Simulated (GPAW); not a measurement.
Consider zinc-blende (ZnTe)1-x(CdTe)x, x = 0.25.

```xyz
16
Lattice="0.0000 6.1982 6.1982 6.1982 0.0000 6.1982 6.1982 6.1982 0.0000" Properties=species:S:1:pos:R:3 pbc="T T T"
Zn    0.0147    6.2002    6.2009
Te    1.4967    1.4879    1.6208
Cd    9.2844    3.0968    6.2052
Te    4.7055    4.7011    1.5978
Zn    9.3006    6.1923    3.1173
Te    4.6523    1.5465    4.6531
Zn    6.1854    9.2884    9.2895
Te    7.7304    4.6471    4.5289
Zn   12.3823    9.2892    9.2919
Te    1.5427    4.6442    4.6368
Zn    3.1053    6.1842    3.0997
Te    4.6459    7.7406    4.5356
Zn    3.0978    3.1078    6.1856
Te    4.5850    4.5927    7.8109
Cd    6.2033    6.2066    6.2317
Te    7.8193    7.8107    7.8150
```

Absorber: atom 2, with 3 Zn at 2.65 Å and 1 Cd at 2.78 Å (distorted tetrahedral). Method: GPAW, LDA, excited-electron core hole (neutral cell), 16-atom cell with 8.8 Å between holes, 3×3×3 k points, dipole transitions, Gaussian full width 9.89 eV.

Predict the near-edge structure at the Te K edge.

Main maxima up to 22 eV above the zero (height): 7.0 eV (1.14) and 20.0 eV (1.01). A K edge sees empty p states on the absorber. 

The Te K spectrum (energy from the bottom of the conduction band, which holds the excited electron; intensity scaled to a mean of 1 over the first 20 eV):

```
E (eV)  intensity
  -2.0       0.35
  -1.5       0.40
  -1.0       0.46
  -0.5       0.52
   0.0       0.58
   0.5       0.65
   1.0       0.71
   1.5       0.77
   2.0       0.83
   2.5       0.89
   3.0       0.94
   3.5       0.99
   4.0       1.03
   4.5       1.06
   5.0       1.09
   5.5       1.11
   6.0       1.13
   6.5       1.14
   7.0       1.14
   7.5       1.14
   8.0       1.13
   8.5       1.12
   9.0       1.10
   9.5       1.09
  10.0       1.07
  10.5       1.06
  11.0       1.04
  11.5       1.03
  12.0       1.01
  12.5       1.00
  13.0       0.99
  13.5       0.99
  14.0       0.98
  14.5       0.98
  15.0       0.98
  15.5       0.98
  16.0       0.98
  16.5       0.98
  17.0       0.99
  17.5       0.99
  18.0       1.00
  18.5       1.00
  19.0       1.01
  19.5       1.01
  20.0       1.01
  20.5       1.01
  21.0       1.01
  21.5       1.00
  22.0       1.00
  22.5       0.99
  23.0       0.99
  23.5       0.98
  24.0       0.97
  24.5       0.97
  25.0       0.96
  25.5       0.95
  26.0       0.95
  26.5       0.94
  27.0       0.93
  27.5       0.93
  28.0       0.92
```

The script folds with a Gaussian, whereas the core hole's own line is a Lorentzian, so the onset is too steep and the first peak too high.

Run times and hardware (GPAW, LDA, Zn3CdTe4, 16 atoms, cutoff 400 eV), all on 4 MPI ranks of Intel Xeon Platinum 8259CL at 2.50GHz (Skylake/Cascade Lake), shared host:

| run | k-mesh | spectrum's k-mesh | empty bands | core hole | wall time |
| --- | --- | --- | --- | --- | --- |
| SCF | 2×2×2 | – | – | – | 56 s |
| core-level spectrum | 3×3×3 | 3×3×3 | 242 | XCH | 6 min |

[Banner, clock and machine lines of the logs are left out without a mark of their own.]

[Logs are printed without paths, hosts, clocks, repeated set-up lines and the standing remarks that a program may print on its own settings, such as how far it seeks lower states.]

[Hosts, paths, dates, database ids (printed as entryN), source tags and the programs' standing remarks are cut or masked in the printed files.]

[Lists of maxima count a maximum above −3 eV only where it reaches 4 % of the highest in the window and stands out from its surroundings by 2 % of it (1.5 % where it reaches 55 %); shoulders and weaker maxima are passed over, and of the rest the first, up to two pre-edge ones and the few strongest are named.]
